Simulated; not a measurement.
## The 1T-PbCl2 bilayer (AA) between two gates

Aim: screening and gap of the neutral 1T-PbCl2 bilayer (AA) between oppositely charged gates.

Main program and level: unnamed code; plane-wave DFT, LDA, built-in PAW, in the first sound run; inputs show where later runs differ.

**1. The starting structure**

The cell holds 6 atoms: 4 Cl and 2 Pb. Its edges and angles: a = 3.375 Å, b = 3.375 Å, c = 48.789 Å, α = 90.0°, β = 90.0°, γ = 120.0°. Regions: layer 1: 1T-PbCl2, 3 atoms (2 Cl and 1 Pb); layer 2: 1T-PbCl2, 3 atoms (2 Cl and 1 Pb). Vacuum lies along c.

**2. Relaxing the slab**

The starting cell is a guess, so the in-plane lattice and the atoms are relaxed first, with the slab cut off from its images along the normal.

File input.yaml:

```yaml
crystal:
  lattice:
    - [3.374642, 0.0, 0.0]
    - [-1.687321, 2.9225257007, 0.0]
    - [0.0, 0.0, 48.7886225744]
  atoms:
    - { symbol: Cl, position: [0.6666666667, 0.3333333333, 0.4089068096] }
    - { symbol: Pb, position: [0.0, 0.0, 0.4385685538] }
    - { symbol: Cl, position: [0.3333333333, 0.6666666667, 0.468230298] }
    - { symbol: Cl, position: [0.6666666667, 0.3333333333, 0.531769702] }
    - { symbol: Pb, position: [0.0, 0.0, 0.5614314462] }
    - { symbol: Cl, position: [0.3333333333, 0.6666666667, 0.5910931904] }
  periodic: [true, true, false]
kpoints:
  mp_grid: { grid: [12, 12, 1] }
hamiltonian:
  xc: lda
scf:
  occupations: { method: fermi_dirac, width: 0.05 }
  convergence: { dr2_threshold: 1.0e-09 }
relax:
  f_tol: 0.004
  max_steps: 90
  cell: {}
output:
  write_potential: true
  write_density: true
  volumetric_format: npy
```

Launch:

```bash
> dft run input.yaml --threads 4 --pin off --max-ram 6144MiB --backend cpu --events-out ev --progress --plain --runs-dir out
```

Numbers of over 12 decimals in the logs are rounded to 6 here.

Output:

```text
Warning: relax.cell: scf.convergence.dr2_threshold = 1e-9 eV is looser than the 1.68170832074e-10 eV advised for a relaxation that steers and ends on the stress (1e-10 eV for each atom of the cell: 6, times the square of relax.cell.stress_2d_tol = 0.05 N/m over 18.9 Å (the atoms' height at the walk's start and 5 Å past either face), 2.647e-2 GPa, over a crystal's default 0.05). What an SCF threshold leaves in a stress goes as its square root, and in the free energy as the threshold itself, and one threshold admits the most on a small cell: [figures from the program's tests cut] Set scf.convergence.dr2_threshold to 1.68170832074e-10 eV or tighter. [rest of the remark cut]
Engine: dft, aarch64-unknown-linux-gnu
Pseudopotentials: kind: paw
Pseudopotential: Cl, paw, valence charge 7, recommended cutoff 420 eV (normal), Cl.paw
Pseudopotential: Pb, paw, valence charge 14, recommended cutoff 420 eV (normal), Pb.paw
Functional definition: SPW92
  exchange = slater_x
  correlation = pw_c
Crystal: 6 atoms, lattice volume = 481.177 Å³
Basis set: ecut = 420 eV, 9463 PW (Γ)
Bands: 34, of which v1, the nominal top of the filled ones, is band 28 counted from 1 (27 counted from 0)
Symmetry: 12 space group operations
Space group: P-3m1 (ITA 164), of the structure as read, at distance tolerance 7.8e-5 Å
k-points: 19 of 144
Non-local potential: Cl, projectors of the file, l = 0: 2, l = 1: 2, l = 2: 2
Non-local potential: Pb, projectors of the file, l = 0: 2, l = 1: 2, l = 2: 2, l = 3: 2
PAW form: soft (Blöchl's): semilocal exchange-correlation on the pseudo side does not see the compensation charge
PAW frozen core: Cl, regenerated for the run's functional, and the local potential with it (the file was generated under x = pbe(κ = 0.804, μ = 0.219515), c = pbe(β = 0.066725))
PAW frozen core: Pb, regenerated for the run's functional, and the local potential with it (the file was generated under x = pbe(κ = 0.804, μ = 0.219515), c = pbe(β = 0.066725))
PAW one-centre angular grid: Cl, 110 points (default); XC on 64 Gauss nodes
PAW one-centre angular grid: Pb, 590 points (default); XC on 64 Gauss nodes
Initial density: superposition of atomic densities (neutral atoms: chi_scale 0, normalization atom), corrected by the library's trained network
Initial wavefunctions: pseudopotential atomic-orbital guess
Functional: x = slater, c = lda
SCF iter   1: F=—  HF=-27378.172875 eV  |F-HF|=—  |Δ(HF+E_count)|=         —  Δρ=4.94e-3  dr2=1.55e-1  ethr=1.77e-3  ⟨swp⟩=24.9  Hψ=6917  notcnv=0
preconditioner: auto → Resta (q_TF=auto, 1.906 Å⁻¹)  ε∞=1.7  [insulator: Δε(μ)=1.677 eV  Ē_g=15.471 eV  σ=0.050 eV  W_gap=1.00  n_scr=28 (ndim 8)  ℏωp=12.7 eV  f_vac=0.744  D(μ)=0.00/eV (n_scr^D=0)  ε∞_Penn≈1.7  vacuum switching on, ρ_ref=1.7e-2 e/Å³]
SCF iter   2: F=—  HF=-27378.145250 eV  |F-HF|=—  |Δ(HF+E_count)|=   2.76e-2  Δρ=2.77e-3  dr2=6.57e-2  ethr=2.77e-4  ⟨swp⟩=5.0  Hψ=1808  notcnv=0  defer=28
SCF iter   3: F=—  HF=-27378.147389 eV  |F-HF|=—  |Δ(HF+E_count)|=   2.14e-3  Δρ=1.90e-3  dr2=8.04e-2  ethr=1.17e-4  ⟨swp⟩=5.1  Hψ=1596  notcnv=0  defer=28
SCF iter   4: F=—  HF=-27378.138550 eV  |F-HF|=—  |Δ(HF+E_count)|=   8.84e-3  Δρ=7.86e-4  dr2=4.17e-3  ethr=1.17e-4  ⟨swp⟩=3.8  Hψ=1181  notcnv=0  defer=28
SCF iter   5: F=—  HF=-27378.138478 eV  |F-HF|=—  |Δ(HF+E_count)|=   7.24e-5  Δρ=1.51e-4  dr2=2.13e-4  ethr=7.44e-6  ⟨swp⟩=3.4  Hψ=1296  notcnv=0  defer=28
SCF iter   6: F=—  HF=-27378.138491 eV  |F-HF|=—  |Δ(HF+E_count)|=   1.30e-5  Δρ=3.76e-5  dr2=1.05e-5  ethr=3.80e-7  ⟨swp⟩=3.4  Hψ=1471  notcnv=0  defer=28
SCF iter   7: F=—  HF=-27378.138490 eV  |F-HF|=—  |Δ(HF+E_count)|=   5.69e-7  Δρ=1.31e-5  dr2=9.79e-7  ethr=1.88e-8  ⟨swp⟩=3.5  Hψ=1508  notcnv=0  defer=28
SCF iter   8: F=—  HF=-27378.138371 eV  |F-HF|=—  |Δ(HF+E_count)|=   1.20e-4  Δρ=2.63e-6  dr2=4.13e-8  ethr=1.75e-9  ⟨swp⟩=3.5  Hψ=1456  notcnv=0  defer=28
SCF iter   9: F=—  HF=-27378.138371 eV  |F-HF|=—  |Δ(HF+E_count)|=   1.62e-8  Δρ=6.55e-7  dr2=2.06e-9  ethr=7.37e-11  ⟨swp⟩=3.3  Hψ=1615  notcnv=0  defer=28
SCF iter  10: F=-27378.138371 eV  HF=-27378.138371 eV  |F-HF|=2.22e-10  |Δ(HF+E_count)|=  6.91e-11  Δρ=1.21e-7  dr2=6.65e-11  ethr=1.79e-12  ⟨swp⟩=13.7  Hψ=6304  notcnv=0
SCF 1 converged in 10 iterations: F = -27378.138371 eV  dr2 = 6.65e-11
  greatest PAW one-centre occupation: 0.986 electrons in one spin orbital (limit 2), on the Pb atom at site 4 (counted from 0), in its partial waves of l = 2
relax step   1: F+E_penalty+E_count = -27378.13837052 eV  Δ(F+E_penalty+E_count) = +0.000e0 eV  max|allowed force component| = 6.731e0 eV/Å  Δτ_max = 0.0000 Å  P = +71.538 N/m  Ω = 481.177 Å³  fix = [c, alpha, beta]  reactions: c +0.000 N/m  (10 SCF iters, accepted)
Crystal: 6 atoms, lattice volume = 504.202 Å³
Basis set: ecut = 420 eV, 9751 PW (Γ)
Initial density: handed on by an earlier stage of this run
Initial wavefunctions: those handed on with the density
iter 1 solved again at ethr=6.18e-4 eV; its pass at ethr=3.10e-3 eV (dr2=3.46e-1 eV) is discarded
SCF iter   1: F=—  HF=-27383.542060 eV  |F-HF|=—  |Δ(HF+E_count)|=         —  Δρ=5.02e-3  dr2=3.45e-1  ethr=6.18e-4  ⟨swp⟩=2.2  Hψ=5465  notcnv=0
preconditioner: auto → Resta (q_TF=auto, 1.892 Å⁻¹)  ε∞=1.7  [insulator: Δε(μ)=2.173 eV  Ē_g=14.602 eV  σ=0.050 eV  W_gap=1.00  n_scr=28 (ndim 8)  ℏωp=12.4 eV  f_vac=0.738  D(μ)=0.00/eV (n_scr^D=0)  ε∞_Penn≈1.7  vacuum switching on, ρ_ref=1.5e-2 e/Å³]
SCF iter   2: F=—  HF=-27383.455458 eV  |F-HF|=—  |Δ(HF+E_count)|=   8.66e-2  Δρ=1.85e-3  dr2=2.95e-2  ethr=6.16e-4  ⟨swp⟩=4.3  Hψ=1421  notcnv=0  defer=3
SCF iter   3: F=—  HF=-27383.449977 eV  |F-HF|=—  |Δ(HF+E_count)|=   5.48e-3  Δρ=9.38e-4  dr2=4.88e-3  ethr=5.26e-5  ⟨swp⟩=3.3  Hψ=1580  notcnv=0  defer=7
SCF iter   4: F=—  HF=-27383.450248 eV  |F-HF|=—  |Δ(HF+E_count)|=   2.71e-4  Δρ=5.69e-4  dr2=8.63e-3  ethr=8.72e-6  ⟨swp⟩=3.5  Hψ=1517  notcnv=0  defer=7
SCF iter   5: F=—  HF=-27383.449203 eV  |F-HF|=—  |Δ(HF+E_count)|=   1.05e-3  Δρ=1.29e-4  dr2=6.85e-5  ethr=8.72e-6  ⟨swp⟩=3.1  Hψ=1086  notcnv=0  defer=7
SCF iter   6: F=—  HF=-27383.449216 eV  |F-HF|=—  |Δ(HF+E_count)|=   1.38e-5  Δρ=4.31e-5  dr2=8.42e-6  ethr=1.22e-7  ⟨swp⟩=3.6  Hψ=1713  notcnv=0  defer=8
SCF iter   7: F=—  HF=-27383.449212 eV  |F-HF|=—  |Δ(HF+E_count)|=   4.06e-6  Δρ=1.20e-5  dr2=6.68e-7  ethr=1.50e-8  ⟨swp⟩=2.9  Hψ=1487  notcnv=0  defer=8
SCF iter   8: F=—  HF=-27383.449096 eV  |F-HF|=—  |Δ(HF+E_count)|=   1.16e-4  Δρ=2.96e-6  dr2=3.27e-8  ethr=1.19e-9  ⟨swp⟩=3.5  Hψ=1585  notcnv=0  defer=8
[...]
relax step   6: F+E_penalty+E_count = -27386.96679816 eV  Δ(F+E_penalty+E_count) = -8.281e-2 eV  max|allowed force component| = 8.330e-2 eV/Å  Δτ_max = 0.1996 Å  P = -0.532 N/m  Ω = 707.523 Å³  energy of the carried Pulay correction = -5.577e-3 eV  fix = [c, alpha, beta]  reactions: c -0.000 N/m  (10 SCF iters, accepted)
relax step   7: F+E_penalty+E_count = -27386.96987929 eV  Δ(F+E_penalty+E_count) = -3.081e-3 eV  max|allowed force component| = 4.012e-2 eV/Å  Δτ_max = 0.0379 Å  P = -0.200 N/m  Ω = 706.630 Å³  energy of the carried Pulay correction = -5.559e-3 eV  fix = [c, alpha, beta]  reactions: c -0.000 N/m  (9 SCF iters, accepted)
relax step   8: F+E_penalty+E_count = -27386.97066645 eV  Δ(F+E_penalty+E_count) = -7.872e-4 eV  max|allowed force component| = 2.063e-3 eV/Å  Δτ_max = 0.0332 Å  P = -0.000 N/m  Ω = 707.398 Å³  energy of the carried Pulay correction = -5.575e-3 eV  fix = [c, alpha, beta]  reactions: c -0.000 N/m  (8 SCF iters, accepted)
relax step   9: F+E_penalty+E_count = -27387.07237340 eV  Δ(F+E_penalty+E_count) = -1.017e-1 eV  max|allowed force component| = 1.127e-3 eV/Å  Δτ_max = 0.0000 Å  P = +1.571 N/m  Ω = 707.398 Å³  fix = [c, alpha, beta]  reactions: c +0.000 N/m  stress off target by 1.57e0 N/m on what of the cell is left free  SCF on the basis re-selected at this cell (its energy is not comparable with the rows above)  (8 SCF iters)
relax step  10: F+E_penalty+E_count = -27387.11226212 eV  Δ(F+E_penalty+E_count) = -3.989e-2 eV  max|allowed force component| = 2.607e-3 eV/Å  Δτ_max = 0.1274 Å  P = +0.634 N/m  Ω = 736.043 Å³  energy of the carried Pulay correction = -4.737e-4 eV  fix = [c, alpha, beta]  reactions: c +0.000 N/m  (9 SCF iters, accepted)
relax step  11: F+E_penalty+E_count = -27387.11365011 eV  Δ(F+E_penalty+E_count) = -1.388e-3 eV  max|allowed force component| = 6.285e-2 eV/Å  Δτ_max = 0.0970 Å  P = +0.047 N/m  Ω = 755.231 Å³  energy of the carried Pulay correction = -8.535e-4 eV  fix = [c, alpha, beta]  reactions: c +0.000 N/m  (9 SCF iters, accepted)
relax step  12: F+E_penalty+E_count = -27387.12086744 eV  Δ(F+E_penalty+E_count) = -7.217e-3 eV  max|allowed force component| = 1.041e-2 eV/Å  Δτ_max = 0.1125 Å  P = -0.054 N/m  Ω = 757.925 Å³  energy of the carried Pulay correction = -9.112e-4 eV  fix = [c, alpha, beta]  reactions: c -0.000 N/m  (10 SCF iters, accepted)
relax step  13: F+E_penalty+E_count = -27387.12091591 eV  Δ(F+E_penalty+E_count) = -4.847e-5 eV  max|allowed force component| = 1.972e-3 eV/Å  Δτ_max = 0.0085 Å  P = -0.005 N/m  Ω = 758.180 Å³  energy of the carried Pulay correction = -9.168e-4 eV  fix = [c, alpha, beta]  reactions: c -0.000 N/m  (8 SCF iters, accepted)
iter 1 solved again at ethr=3.28e-7 eV; its pass at ethr=3.10e-3 eV (dr2=1.84e-4 eV) is discarded
SCF iter   1: F=—  HF=-27387.121930 eV  |F-HF|=—  |Δ(HF+E_count)|=         —  Δρ=3.62e-5  dr2=1.66e-6  ethr=3.28e-7  ⟨swp⟩=5.2  Hψ=7178  notcnv=0
SCF iter   2: F=—  HF=-27387.121692 eV  |F-HF|=—  |Δ(HF+E_count)|=   2.38e-4  Δρ=1.68e-5  dr2=2.89e-7  ethr=2.96e-9  ⟨swp⟩=3.5  Hψ=1606  notcnv=0
SCF iter   3: F=—  HF=-27387.121738 eV  |F-HF|=—  |Δ(HF+E_count)|=   4.62e-5  Δρ=3.54e-6  dr2=3.01e-8  ethr=5.16e-10  ⟨swp⟩=2.6  Hψ=1073  notcnv=0
SCF iter   4: F=—  HF=-27387.121743 eV  |F-HF|=—  |Δ(HF+E_count)|=   4.89e-6  Δρ=7.66e-7  dr2=8.75e-9  ethr=5.38e-11  ⟨swp⟩=3.6  Hψ=1422  notcnv=0
SCF iter   5: F=—  HF=-27387.121743 eV  |F-HF|=—  |Δ(HF+E_count)|=   3.88e-7  Δρ=2.68e-7  dr2=2.22e-9  ethr=1.56e-11  ⟨swp⟩=3.1  Hψ=1212  notcnv=0
SCF iter   6: F=-27387.121743 eV  HF=-27387.121743 eV  |F-HF|=2.40e-10  |Δ(HF+E_count)|=   1.29e-8  Δρ=7.65e-8  dr2=5.19e-11  ethr=1.79e-12  ⟨swp⟩=13.9  Hψ=5330  notcnv=0
SCF 14 converged in 6 iterations: F = -27387.121743 eV  dr2 = 5.19e-11
relax step  14: F+E_penalty+E_count = -27387.12174316 eV  Δ(F+E_penalty+E_count) = -8.272e-4 eV  max|allowed force component| = 1.988e-3 eV/Å  Δτ_max = 0.0000 Å  P = -0.008 N/m  Ω = 758.180 Å³  fix = [c, alpha, beta]  reactions: c -0.000 N/m  stress off target by 7.76e-3 N/m on what of the cell is left free  SCF on the basis re-selected at this cell (its energy is not comparable with the rows above)  (6 SCF iters)
basis re-selected at this cell: Δ(F+E_penalty+E_count) = -8.272e-4 eV, ΔP = -0.003 N/m vs the last step (what re-selecting the basis moved, of the pressure what is left beyond the Pulay correction that the steps carried, after the strain that the cell walked since its last selection, with what the two solves' SCF thresholds leave and, on support functions, any second-order correction that the steps lacked; it is no m [...]
WARN: The output density's exchange-correlation potential varies sharply where the density is thin. Do not read a vacuum level from v_tot or v_xc, or from such a field of the output density. On a cell that repeats whose density bears no net charge and no dipole along the vacuum's axis use v_es (v_loc + v_h of the components); under efield.dipole_correction with no amplitude use v_es + v_field, which holds any externa [...]
SCF converged after 6 iterations
Free energy (F): -27387.121743 eV
Harris-Foulkes:  -27387.121743 eV  (|F-HF|=2.40e-10)
Internal energy: -27387.121743 eV  (E = F + TS)
E sigma→0 (E₀):  -27387.121743 eV
Fermi energy:    -5.859551 eV
--- Per-component energies (eV) ---
  E_band       = -893.608663
  E_kinetic    = 1217.050717
  E_local      = -163357.088690  (includes V_loc(G=0)·N_el)
  E_nonlocal   = 829.431470
  E_hartree    = 80911.278536
  E_xc         = -862.196253
  E_vxc        = -752.630467  (∫ρ·V_xc dr)
  E_paw        = -22698.404415  (= ΣΔE_a)
  E_vpaw       = -652.930555  (= ΣTr[D̂ρ^β])
  E_aug_tail   = 0.000493  (compensation charges beyond the density's cutoff)
  E_ewald      = 76572.199859
  E_core_change = 0.606540  (= ΣΔE_core)
  E_smearing   = -0.000000  (= −TS)
  E_closure    = -0.000000  (closes the sum)
  Σ components = -27387.121743   (vs F -27387.121743, Δ=0.00e0)
--- Forces (eV/Å), atoms counted from 1 ---
  atom   1  Cl     0.00000000     0.00000000     0.00149165
  atom   2  Pb     0.00000000    -0.00000000    -0.00023609
  atom   3  Cl     0.00000000    -0.00000000    -0.00198789
  atom   4  Cl     0.00000000     0.00000000     0.00198789
  atom   5  Pb     0.00000000     0.00000000     0.00023609
  atom   6  Cl     0.00000000    -0.00000000    -0.00149165
  max |Σ_I F_I| component: 1.11e-16 eV/Å
--- 2D stress c σ (N/m, compression-positive) ---
       -0.007764       0.000000       0.000000
       -0.000000      -0.007764       0.000000
        0.000000       0.000000      -0.000000
  P = ½ c Tr σ = -0.0078 N/m
--- Band table (eV; the first three rows and the last of 19) ---
  k-point 0: bands = [... 24 lower, -8.7119, -8.5025, -8.2121, -7.6012, -4.6125, -4.4290, -2.6597, -2.6597, ... 2 higher]
  k-point 1: bands = [... 24 lower, -8.6718, -8.4493, -8.0096, -7.6064, -4.4269, -4.2614, -2.7328, -2.6653, ... 2 higher]
  k-point 2: bands = [... 24 lower, -8.6169, -8.3735, -7.7324, -7.5987, -4.0403, -3.8606, -2.9540, -2.6862, ... 2 higher]
  k-point 18: bands = [... 24 lower, -8.4268, -8.4268, -7.5035, -7.1878, -2.4206, -2.4206, -2.1417, -2.1417, ... 2 higher]
--- Relaxed structure (12 steps of the walk, 12 accepted, 2 SCFs on fresh bases) ---
  F+E_penalty+E_count = -27387.12174316 eV   max|allowed force component| = 1.988e-3 eV/Å   (the final SCF, on the basis selected at the relaxed cell)
  cell:  # Å, volume = 758.1801 Å³
    - [4.236055, 0, 0]
    - [-2.118028, 3.668531, 0]
    - [0, 0, 48.7886225744]
  atoms:
    - { symbol: Cl, position: [0.666667, 0.333333, 0.413009] }
    - { symbol: Pb, position: [5.18726914877719e-18, 0, 0.443416] }
    - { symbol: Cl, position: [0.333333, 0.666667, 0.473889] }
    - { symbol: Cl, position: [0.666667, 0.333333, 0.526111] }
    - { symbol: Pb, position: [-5.1872691487771944e-18, 0, 0.556584] }
    - { symbol: Cl, position: [0.333333, 0.666667, 0.586991] }
```

The job ended after 79 s (4 threads of Arm Neoverse V2, shared host; peak memory 1.3 GiB; 5.1 min of CPU time).

The steps of the relaxation:

| step | energy less that of the first step (eV) | largest force component (eV/Å) | volume (Å³) |
| --- | --- | --- | --- |
| 1 | 0.0000 | 6.7308 | 481.18 |
| 2 | -5.3107 | 3.1688 | 504.20 |
| 3 | -7.6438 | 1.0732 | 553.31 |
| 4 | -8.4190 | 0.3250 | 605.36 |
| 5 | -8.7456 | 0.0279 | 659.34 |
| 6 | -8.8284 | 0.0833 | 707.52 |
| 7 | -8.8315 | 0.0401 | 706.63 |
| 8 | -8.8323 | 0.0021 | 707.40 |
| 9* | -8.9340 | 0.0011 | 707.40 |
| 10 | -8.9739 | 0.0026 | 736.04 |
| 11 | -8.9753 | 0.0628 | 755.23 |
| 12 | -8.9825 | 0.0104 | 757.92 |
| 13 | -8.9825 | 0.0020 | 758.18 |
| 14* | -8.9834 | 0.0020 | 758.18 |

Relaxation steps marked * repeat the geometry before them on a plane-wave basis chosen anew for their cell, so energy and pressure can jump there.

The run keeps the 12 symmetry operations that it works with, so distortions that break them were not tested.

| cell as run | before | after | change |
| --- | --- | --- | --- |
| a (Å) | 3.375 | 4.236 | +25.5 % |
| b (Å) | 3.375 | 4.236 | +25.5 % |

The atoms that moved most (Å, along periodic axes as changes of fractional coordinates times the final cell, across vacuum about the mean position):

| atom | dx | dy | dz | length |
| --- | --- | --- | --- | --- |
| Cl3 | 0.000 | 0.000 | 0.276 | 0.276 |
| Cl4 | 0.000 | 0.000 | -0.276 | 0.276 |
| Pb5 | 0.000 | 0.000 | -0.237 | 0.237 |
| Pb2 | 0.000 | 0.000 | 0.237 | 0.237 |
| Cl1 | 0.000 | 0.000 | 0.200 | 0.200 |
| Cl6 | 0.000 | 0.000 | -0.200 | 0.200 |

Final coordinates:

```xyz
6
Lattice="4.2361 0.0000 0.0000 -2.1180 3.6685 0.0000 0.0000 0.0000 48.7886" Properties=species:S:1:pos:R:3
Cl    2.1180    1.2228   20.1501
Pb    0.0000    0.0000   21.6337
Cl    0.0000    2.4457   23.1204
Cl    2.1180    1.2228   25.6682
Pb    0.0000    0.0000   27.1550
Cl    0.0000    2.4457   28.6385
```

This step gave:

- gap on the k-mesh: 2.575 eV

The lattice constant a goes from 3.375 to 4.236 Å.

(Part 1 of 3 ends here.)

[Logs are printed without paths, hosts, clocks, repeated set-up lines and the standing remarks that a program may print on its own settings, such as how far it seeks lower states.]

[Hosts, paths, dates, database ids (printed as entryN), source tags and the programs' standing remarks are cut or masked in the printed files.]

[Maps of the electrostatic potential energy from the program leave out the sawtooth potential of an applied field or a dipole correction, so their vacuum need not be flat; planar profiles and work functions include it.]
